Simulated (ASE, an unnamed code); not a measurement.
# Twisted 1T-MgBr2 bilayer, 13.17° (114 atoms): support functions against a reference

Aim: test how closely localised support functions follow the reference on twisted 1T-MgBr2 bilayer, 13.17° (114 atoms), and at what cost. A setting counts as converged where the r.m.s. difference of forces stays under 1 % of the r.m.s. force.

Program: the unnamed code. Level of theory: Kohn-Sham DFT, PBE+D3(BJ), PAW (set soft_2), plane waves. Results are calculated unless marked as measured.

## 1. Set-up

The cell holds 114 atoms: 38 Mg and 76 Br. Its edges and angles: a = 16.651 Å, b = 16.651 Å, c = 21.120 Å, α = 90.0°, β = 90.0°, γ = 120.0°. It derives from MgBr2 (1T-MgBr2). 1T-MgBr2 (a = 3.82 Å) under 1T-MgBr2 (a = 3.82 Å), bilayer, commensurate cell of 19 unit cells a layer, twist 13.17 deg; facing planes 3.12 Å apart; 12 Å of vacuum; layers as built, displaced by a Gaussian of 0.01 Å. Regions: layer 1, 57 atoms (19 Mg and 38 Br); layer 2, 57 atoms (19 Mg and 38 Br). Vacuum lies along c.

Before any run, some limits are plain. Beside vacuum, support functions can miss their usual error bounds without a warning. The Brillouin zone is sampled at Γ only, in a cell whose shortest periodic width is 14 Å.

## 2. Plane-wave single point

The first run fixes the reference, at a cutoff of 420 eV.

Input file input.yaml:

```yaml
crystal:
  lattice:
    - [16.651, 0.0, 0.0]
    - [-8.3255, 14.42019, 0.0]
    - [0.0, 0.0, 21.12]
  atoms:
    - { symbol: Mg, position: [0.0518, 0.63056, 0.35479] }
    - { symbol: Br, position: [0.1754, 0.77273, 0.42566] }
    - { symbol: Br, position: [0.19426, 0.64996, 0.2841] }
    - { symbol: Mg, position: [0.15949, 0.89589, 0.35488] }
    - { symbol: Br, position: [0.27966, 0.03439, 0.42669] }
    - { symbol: Br, position: [0.29863, 0.91124, 0.28342] }
    - { symbol: Mg, position: [0.99893, 0.99992, 0.35441] }
    - { symbol: Br, position: [0.12326, 0.14069, 0.42649] }
    - { symbol: Br, position: [0.1404, 0.01735, 0.284] }
    - { symbol: Mg, position: [0.10571, 0.26294, 0.35587] }
    - { symbol: Br, position: [0.228, 0.40259, 0.42661] }
    - { symbol: Br, position: [0.24456, 0.27909, 0.28403] }
    - { symbol: Mg, position: [0.21078, 0.52733, 0.35493] }
    - { symbol: Br, position: [0.33356, 0.66749, 0.42543] }
    - { symbol: Br, position: [0.35039, 0.54296, 0.28424] }
    - { symbol: Mg, position: [0.31563, 0.78888, 0.35593] }
    - { symbol: Br, position: [0.43849, 0.92904, 0.42627] }
    - { symbol: Br, position: [0.45643, 0.80648, 0.28491] }
    - { symbol: Mg, position: [0.26226, 0.15734, 0.35442] }
    - { symbol: Br, position: [0.38752, 0.29985, 0.42639] }
    - { symbol: Br, position: [0.40483, 0.17657, 0.28439] }
    - { symbol: Mg, position: [0.36967, 0.42253, 0.35475] }
    - { symbol: Br, position: [0.49152, 0.56274, 0.42594] }
    - { symbol: Br, position: [0.50905, 0.43922, 0.28432] }
    - { symbol: Mg, position: [0.4735, 0.68368, 0.35477] }
    - { symbol: Br, position: [0.5963, 0.82494, 0.42671] }
    - { symbol: Br, position: [0.61457, 0.70102, 0.28383] }
    - { symbol: Mg, position: [0.57922, 0.94795, 0.35504] }
    - { symbol: Br, position: [0.70135, 0.08831, 0.42604] }
    - { symbol: Br, position: [0.71892, 0.96533, 0.28549] }
    - { symbol: Mg, position: [0.42095, 0.05303, 0.35503] }
    - { symbol: Br, position: [0.5436, 0.19309, 0.42653] }
    - { symbol: Br, position: [0.56129, 0.0706, 0.28357] }
    - { symbol: Mg, position: [0.52555, 0.31565, 0.35471] }
    - { symbol: Br, position: [0.64908, 0.45621, 0.42568] }
    - { symbol: Br, position: [0.66637, 0.33291, 0.28466] }
    - { symbol: Mg, position: [0.63077, 0.57918, 0.35427] }
    - { symbol: Br, position: [0.75389, 0.71849, 0.42593] }
    - { symbol: Br, position: [0.77058, 0.59573, 0.28361] }
    - { symbol: Mg, position: [0.73738, 0.84217, 0.35491] }
    - { symbol: Br, position: [0.85999, 0.98317, 0.42661] }
    - { symbol: Br, position: [0.877, 0.85976, 0.284] }
    - { symbol: Mg, position: [0.68544, 0.21077, 0.35488] }
    - { symbol: Br, position: [0.80654, 0.35002, 0.42653] }
    - { symbol: Br, position: [0.82375, 0.22924, 0.28412] }
    - { symbol: Mg, position: [0.78929, 0.47342, 0.35561] }
    - { symbol: Br, position: [0.91239, 0.61443, 0.4259] }
    - { symbol: Br, position: [0.93033, 0.49087, 0.28431] }
    - { symbol: Mg, position: [0.89425, 0.73736, 0.35592] }
    - { symbol: Br, position: [0.01777, 0.87842, 0.42573] }
    - { symbol: Br, position: [0.03506, 0.75444, 0.28392] }
    - { symbol: Mg, position: [0.84223, 0.10455, 0.35447] }
    - { symbol: Br, position: [0.96521, 0.24626, 0.42623] }
    - { symbol: Br, position: [0.98188, 0.12167, 0.28474] }
    - { symbol: Mg, position: [0.94786, 0.36856, 0.35386] }
    - { symbol: Br, position: [0.06972, 0.50916, 0.42606] }
    - { symbol: Br, position: [0.08764, 0.38588, 0.28449] }
    - { symbol: Mg, position: [0.51983, 0.33701, 0.64521] }
    - { symbol: Br, position: [0.66026, 0.46006, 0.7159] }
    - { symbol: Br, position: [0.64333, 0.32033, 0.5736] }
    - { symbol: Mg, position: [0.46816, 0.9175, 0.64443] }
    - { symbol: Br, position: [0.60795, 0.03928, 0.71575] }
    - { symbol: Br, position: [0.59096, 0.89979, 0.57394] }
    - { symbol: Mg, position: [0.62594, 0.18068, 0.64522] }
    - { symbol: Br, position: [0.7662, 0.3017, 0.71598] }
    - { symbol: Br, position: [0.74825, 0.16263, 0.57364] }
    - { symbol: Mg, position: [0.78341, 0.44299, 0.64533] }
    - { symbol: Br, position: [0.92243, 0.56534, 0.71591] }
    - { symbol: Br, position: [0.90587, 0.42573, 0.57395] }
    - { symbol: Mg, position: [0.41433, 0.49521, 0.6456] }
    - { symbol: Br, position: [0.55534, 0.61813, 0.71604] }
    - { symbol: Br, position: [0.53797, 0.47885, 0.57425] }
    - { symbol: Mg, position: [0.57187, 0.75767, 0.64496] }
    - { symbol: Br, position: [0.71459, 0.88266, 0.71632] }
    - { symbol: Br, position: [0.69576, 0.74176, 0.57294] }
    - { symbol: Mg, position: [0.73007, 0.02162, 0.64487] }
    - { symbol: Br, position: [0.87117, 0.14518, 0.7154] }
    - { symbol: Br, position: [0.85391, 0.00572, 0.57376] }
    [... 30 atom lines left out ...]
    - { symbol: Mg, position: [0.36246, 0.07528, 0.64482] }
    - { symbol: Br, position: [0.50152, 0.19764, 0.71649] }
    - { symbol: Br, position: [0.48602, 0.05738, 0.57315] }
    - { symbol: Mg, position: [0.31007, 0.65387, 0.64503] }
    - { symbol: Br, position: [0.45043, 0.77705, 0.71651] }
    - { symbol: Br, position: [0.43263, 0.63682, 0.57388] }
kpoints:
  mp_grid: { grid: [1, 1, 1] }
hamiltonian:
  xc: pbe
  dispersion: d3bj
scf:
  occupations: { method: fixed }
output:
  forces: true
  populations: true
  dos:
    method: { smearing: { sigma: 0.08 } }
    de: 0.1
    projected:
      site_lists:
        Br: [Br]
        Mg: [Mg]
        layer_1: [0, 1, 2, 3, 4, 5, 6, 7, 8, 9, 10, 11, 12, 13, 14, 15, 16, 17, 18, 19, 20, 21, 22, 23, 24, 25, 26, 27, 28, 29, 30, 31, 32, 33, 34, 35, 36, 37, 38, 39, 40, 41, 42, 43, 44, 45, 46, 47, 48, 49, 50, 51, 52, 53, 54, 55, 56]
        layer_2: [57, 58, 59, 60, 61, 62, 63, 64, 65, 66, 67, 68, 69, 70, 71, 72, 73, 74, 75, 76, 77, 78, 79, 80, 81, 82, 83, 84, 85, 86, 87, 88, 89, 90, 91, 92, 93, 94, 95, 96, 97, 98, 99, 100, 101, 102, 103, 104, 105, 106, 107, 108, 109, 110, 111, 112, 113]
  eigenvalues: true
  write_density: true
  write_potential: true
  volumetric_format: npy
```

On the command line:

```bash
$ dft run input.yaml --threads 8 --pin off --max-ram 15872MiB --backend cpu --events-out ev --progress --plain --runs-dir out
```

Numbers of over 12 decimals in the logs are rounded to 6 here.

The log of the run:

```text
Engine: dft, aarch64-unknown-linux-gnu
Pseudopotentials: kind: paw
Pseudopotential: Mg, paw, valence charge 10, recommended cutoff 420 eV (normal), Mg.paw
Pseudopotential: Br, paw, valence charge 7, recommended cutoff 420 eV (normal), Br.paw
Functional definition: PBE
  parameter kappa = 0.804
  parameter beta = 0.066725
  exchange = pbe_x(kappa = kappa, mu = beta*pi^2/3)
  correlation = pbe_c(beta = beta)
Crystal: 114 atoms, lattice volume = 5071.136 Å³
Basis set: ecut = 420 eV, 99053 PW (Γ), exchange–correlation on 240×240×288 points (8 copies of the dense FFT grid, shifted against one another)
Bands: 570, of which v1, the nominal top of the filled ones, is band 456 counted from 1 (455 counted from 0)
Symmetry: 1 space group operations
Space group: P1 (ITA 1), of the structure as read, at distance tolerance 1.7e-4 Å
k-points: 1
Non-local potential: Mg, projectors of the file, l = 0: 3, l = 1: 2, l = 2: 1
Non-local potential: Br, projectors of the file, l = 0: 2, l = 1: 2, l = 2: 2
PAW form: soft (Blöchl's): semilocal exchange-correlation on the pseudo side does not see the compensation charge
PAW one-centre angular grid: Mg, 110 points (default); XC on 64 Gauss nodes
PAW one-centre angular grid: Br, 110 points (default); XC on 64 Gauss nodes
Initial density: superposition of atomic densities (neutral atoms: chi_scale 0, normalization atom), corrected by the library's trained network
Initial wavefunctions: pseudopotential atomic-orbital guess
Functional: x = pbe(κ = 0.804, μ = 0.219515), c = pbe(β = 0.066725)
SCF iter   1: F=—  HF=-284821.557542 eV  |F-HF|=—  |Δ(HF+E_count)|=         —  Δρ=5.60e-4  dr2=1.64e-2  ethr=1.77e-3  ⟨swp⟩=5.0  Hψ=2258  notcnv=0  defer=112
preconditioner: auto → Resta (q_TF=auto, 2.050 Å⁻¹)  ε∞=2.2  [insulator: Δε(μ)=4.535 eV  Ē_g=11.578 eV  n_scr=744 (ndim 8)  ℏωp=12.9 eV  f_vac=0.418  ε∞_Penn≈2.2  vacuum switching on, ρ_ref=9.7e-3 e/Å³]
SCF iter   2: F=—  HF=-284821.534706 eV  |F-HF|=—  |Δ(HF+E_count)|=   2.28e-2  Δρ=2.52e-4  dr2=2.38e-3  ethr=1.79e-6  ⟨swp⟩=3.0  Hψ=1344  notcnv=0  defer=112
SCF iter   3: F=—  HF=-284821.537532 eV  |F-HF|=—  |Δ(HF+E_count)|=   2.83e-3  Δρ=6.63e-5  dr2=1.72e-4  ethr=2.61e-7  ⟨swp⟩=2.0  Hψ=758  notcnv=0  defer=112
SCF iter   4: F=—  HF=-284821.537752 eV  |F-HF|=—  |Δ(HF+E_count)|=   2.20e-4  Δρ=9.28e-6  dr2=7.92e-6  ethr=1.89e-8  ⟨swp⟩=2.0  Hψ=768  notcnv=0  defer=112
SCF iter   5: F=—  HF=-284821.537269 eV  |F-HF|=—  |Δ(HF+E_count)|=   4.83e-4  Δρ=3.64e-6  dr2=6.77e-7  ethr=8.68e-10  ⟨swp⟩=2.0  Hψ=754  notcnv=0  defer=112
SCF iter   6: F=-284821.537270 eV  HF=-284821.537270 eV  |F-HF|=7.68e-9  |Δ(HF+E_count)|=   1.27e-6  Δρ=7.45e-7  dr2=4.42e-8  ethr=1.10e-11  ⟨swp⟩=33.0  Hψ=6781  notcnv=0
SCF 1 converged in 6 iterations: F = -284821.537270 eV  dr2 = 4.42e-8
  greatest PAW one-centre occupation: 1.000 electrons in one spin orbital (limit 2), on the Mg atom at site 15 (counted from 0), in its partial waves of l = 0
WARN: The output density's exchange-correlation potential varies sharply where the density is thin. Do not read a vacuum level from v_tot or v_xc, or from such a field of the output density. On a cell that repeats whose density bears no net charge and no dipole along the vacuum's axis use v_es (v_loc + v_h of the components); [...]
SCF converged after 6 iterations
Free energy (F): -284821.537270 eV
Harris-Foulkes:  -284821.537270 eV  (|F-HF|=7.68e-9)
Internal energy: -284821.537270 eV  (E = F + TS)
E sigma→0 (E₀):  -284821.537270 eV
Fermi energy:    -1.208999 eV
--- Per-component energies (eV) ---
  E_band       = -18901.856059
  E_kinetic    = 13098.483559
  E_local      = -318668.324373  (includes V_loc(G=0)·N_el)
  E_nonlocal   = 8977.105773
  E_hartree    = 144510.768577
  E_xc         = -21247.022201
  E_vxc        = -9349.045569  (∫ρ·V_xc dr)
  E_paw        = -181874.430962  (= ΣΔE_a)
  E_vpaw       = -1981.633680  (= ΣTr[D̂ρ^β])
  E_aug_tail   = -0.000258  (compensation charges beyond the density's cutoff)
  E_ewald      = 70408.295984
  E_disp       = -26.413369  (pairwise vdW)
  E_smearing   = -0.000000  (= −TS)
  E_closure    = -0.000000  (closes the sum)
  Σ components = -284821.537270   (vs F -284821.537270, Δ=0.00e0)
--- Forces (eV/Å), atoms counted from 1 ---
  atom   1  Mg     0.00969830     0.10446908     0.00662357
  atom   2  Br     0.04559810     0.00318121    -0.00932058
  atom   3  Br    -0.05532486    -0.04578035    -0.12010732
  atom   4  Mg    -0.06549695    -0.08802398    -0.03317896
  atom   5  Br     0.07817501     0.21207793    -0.26283878
  atom   6  Br    -0.01088616     0.07952940    -0.03940894
  atom   7  Mg     0.07898882     0.00028950     0.09133996
  atom   8  Br    -0.04697907     0.07273301    -0.56082324
  atom   9  Br    -0.00203863     0.00735560    -0.13929467
  atom  10  Mg    -0.01748399     0.00550141    -0.00065544
  atom  11  Br    -0.14463177     0.15237691    -0.29387347
  atom  12  Br     0.01886462     0.10304679    -0.10085888
  atom  13  Mg     0.00343058    -0.09219746     0.06904251
  atom  14  Br    -0.00038767    -0.09335554     0.12156367
[...]
atom 113  Br     0.00229584    -0.01211027     0.04323336
  atom 114  Br     0.00631892    -0.02215967     0.02757236
  max |Σ_I F_I| component: 7.02e-6 eV/Å
--- Band table (eV) ---
  k-point 0: bands = ["-75.6217", "-75.6153", "-75.6148", "-75.6121", [... 554 levels ...], "6.5723", "6.5795", "6.5858", "6.5921", "6.6642", "6.6694", "6.7360", "6.7548", "6.7869", "6.7984", "6.8053", "6.8226"]
--- Löwdin populations: 114 sites ---
  site symbol       q [e]
     0     Mg      8.5907
     1     Br      7.6127
     2     Br      7.6127
[...]
113     Br      7.6107
  spilling = 0.007737 (of n_electrons = 912.000000)
```

It took 67 s on 8 threads of Arm Neoverse V2, shared host; peak memory 6.8 GiB.

The program notes that the exchange-correlation potential is rough where the density is thin.

The run gave:

```
free energy                                      : -284821.5373 eV
free energy per atom                             : -2498.4345 eV/atom
SCF cycles                                       : 6
r.m.s. force component                           : 0.1151 eV/Å
longest force                                    : 0.6011 eV/Å
Fermi energy                                     : -1.209 eV
gap (highest filled to lowest empty level) : 4.535 eV
potential in mid-vacuum, over the Fermi level    : 7.116 eV
potential 4.5 Å over the upper face              : 7.117 eV
potential 4.5 Å under the lower face             : 7.115 eV
spilling of the projection                       : 0.007737
```

Length of the force by element:

```csv
element,coordination,atoms,mean length of the force (eV/Å),spread,least,most
Br,all,76,0.191,0.132,0.0282,0.601
Mg,all,38,0.0994,0.0383,0.0183,0.176
```

Löwdin charges by element (they lack the spilled electrons, 0.062 e an atom on average):

```csv
element,coordination,atoms,mean charge (e),spread,least,most
Br,all,76,-0.612,0.002,-0.616,-0.607
Mg,all,38,1.41,4.0e-4,1.41,1.41
```

By region:

```csv
region,atoms,mean length of the force (eV/Å)
layer 1,57,0.169
layer 2,57,0.153
```

Density of states as counts of states in windows of 1 eV (from the Fermi level), total and the larger projections:

```csv
from (eV),to (eV),total,Br p,layer 2,layer 1,Br s
-14,-13,148.9,0.9,74.4,74.3,140.3
-13,-12,2.5,0.0,1.2,1.2,2.4
-12,-4,0.0,0.0,0.0,0.0,0.0
-4,-3,70.8,57.2,35.0,35.2,1.8
-3,-2,88.8,82.6,43.4,43.5,1.4
-2,-1,132.2,128.5,64.8,64.8,0.4
-1,0,163.5,161.4,81.0,80.7,0.2
0,1,0.8,0.7,0.4,0.4,0.0
1,4,0.0,0.0,0.0,0.0,0.0
4,5,2.2,0.3,1.0,1.0,0.4
```

The curve was stored every 0.10 eV, coarse against its broadening of 0.08 eV, so these counts are rough.

With fixed occupations the program's Fermi level is the highest filled level; weight inside the gap is the broadening of levels at its edges.

Between -26 and -14 eV lie 1 more states.

The stored curve holds about 608 of the 912 electrons; the rest, give or take the few that broadening carries across the Fermi level, lie in deeper levels below its range.

The levels nearest the highest filled one (over half full), pooled over k-points and spins:

```csv
level less the highest filled one (eV),occupation
-0.184,2
-0.156,2
-0.142,2
-0.0632,2
-0.0399,2
0,2
4.54,0
5.11,0
5.44,0
5.45,0
5.46,0
5.49,0
```

Planar average of the electrostatic potential energy along the normal, with the Fermi level as zero, after a running mean with a triangular window 4 Å wide at its base:

```csv
height (Å),potential energy (eV)
0.0,7.12
0.6,7.12
1.2,7.12
1.8,7.11
2.3,7.11
2.9,7.07
3.7,6.70
4.3,5.41
4.8,3.11
5.4,0.27
6.0,-2.29
6.6,-3.41
7.2,-3.87
7.8,-3.88
8.4,-3.42
8.9,-2.43
9.5,-0.14
10.1,1.87
10.9,2.13
11.4,0.47
12.0,-1.96
12.6,-3.28
13.2,-3.77
13.8,-3.93
14.4,-3.52
15.0,-2.70
15.5,-0.46
16.1,2.43
16.7,4.90
17.3,6.48
18.0,7.05
18.6,7.11
19.2,7.12
19.8,7.12
20.4,7.12
21.0,7.12
```

Valence density in the ca plane at fractional y = 0.006, with atoms of Mg and Br within 0.2 Å of it. It is the smooth field of the valence electrons, not physical close to the nuclei.

Values in units of 1e0 e/Å³, 13 rows by 16 columns, each cell a mean:
```
0.0 0.1 2.2 0.8 0.2 0.1 0.0 0.1 0.1 0.5 0.8 0.4 0.0 0.0 0.0 0.0
0.0 0.0 0.1 0.7 1.0 0.3 0.5 0.8 0.5 0.1 0.1 0.0 0.0 0.0 0.0 0.0
0.2 0.4 0.2 0.2 0.4 0.1 0.3 0.7 0.3 0.1 0.1 0.0 0.0 0.0 0.0 0.0
0.4 1.0 0.3 0.1 0.1 0.0 0.0 0.1 3.6 3.0 0.1 0.0 0.0 0.0 0.0 0.0
0.1 0.1 0.1 0.2 0.2 0.1 0.0 0.1 0.1 0.3 0.5 0.2 0.0 0.0 0.0 0.0
0.2 0.4 0.2 0.1 0.1 0.0 0.0 0.1 0.1 0.4 1.0 0.3 0.0 0.0 0.0 0.0
0.2 0.4 0.1 0.2 0.3 0.1 0.2 0.6 0.2 0.1 0.1 0.0 0.0 0.0 0.0 0.0
0.0 0.1 0.3 0.2 0.1 0.0 0.2 0.5 0.2 0.1 0.3 0.1 0.0 0.0 0.0 0.0
0.1 0.2 0.1 0.2 0.3 0.1 0.0 0.1 0.1 0.2 0.3 0.1 0.0 0.0 0.0 0.0
0.0 0.1 0.1 0.6 1.0 0.3 0.2 0.7 0.3 0.1 0.1 0.0 0.0 0.0 0.0 0.0
0.4 0.7 0.2 0.2 0.3 0.1 0.1 0.3 0.2 0.1 0.2 0.1 0.0 0.0 0.0 0.0
0.6 0.8 0.3 0.0 0.0 0.0 0.0 0.1 0.7 0.6 0.1 0.0 0.0 0.0 0.0 0.0
0.1 0.1 4.9 1.4 0.0 0.0 0.0 0.1 0.1 0.4 0.7 0.3 0.0 0.0 0.0 0.0
```
Columns run along c (16.0 Å, from fractional 0.23 to 0.99 of the cell), rows up along a (16.7 Å). Atoms in or near the plane, at fractional coordinates: Mg at (0.35, 0.00), Br at (0.28, 0.14), Br at (0.57, 0.85).

Electrostatic potential energy in the ca plane at fractional y = 0.006, with atoms of Mg and Br within 0.2 Å of it. With pseudopotentials it is smooth inside the atoms' cores, unlike the true potential.

Ten even steps from '0' (-48 eV) to '9' (6 eV), each cell a mean:
```
99999999999999999863237899999999999999830004
99999999999999999988888878999999999999986678
99999999999999999999985100489985213799999999
99999999999999999999986101589971000589999999
99999999999999998999999888999997445889999999
99999999999999742588999999999999998754689999
99999999999999621379999999999999998500168999
99999999999999988899999999999999998754688999
99999999999999999988788899999999999998886678
99999999999999999887778999999999999999850006
99999999999999987888889999999999999999874358
99999999999999877899999999999999888888999999
99999999999999999999999888999997436899999999
99999999999999999987778899999998667899999999
99999999999999999876568899999999999999988889
99999999999999999988888999999999999888888899
99999999999999999999998535799999988888889999
99999999999999999999985000489998557899999999
99999999999999999999998545899998667899999999
99999999999999744589999999999999999888899999
99999999999997200048999999999999998754688999
99999999999998621378999999999999998753588999
99999999999999998887678999999999999888888889
99999999999999999851016899999999999999851126
```
Columns run along c (16.0 Å, from fractional 0.01 to 0.77 of the cell; values clipped at the 3rd and 97th percentile), rows up along a (16.7 Å). Atoms in or near the plane, at fractional coordinates: Mg at (0.35, 0.00), Br at (0.28, 0.14), Br at (0.57, 0.85).

Mean Löwdin charges: Br -0.61, Mg +1.41 e (they miss 0.77 % of the electrons, so they add up to more than the cell's charge). The potential stands 7.12 eV above the highest filled level over the upper face and 7.12 eV under the lower one, a reading of the ionisation potential at this level on the run's k-points.

(Continued in part 2 of 2.)

[Logs are printed without paths, hosts, clocks, repeated set-up lines and the standing remarks that a program may print on its own settings, such as how far it seeks lower states.]

[Hosts, paths, dates, database ids (printed as entryN), source tags and the programs' standing remarks are cut or masked in the printed files.]
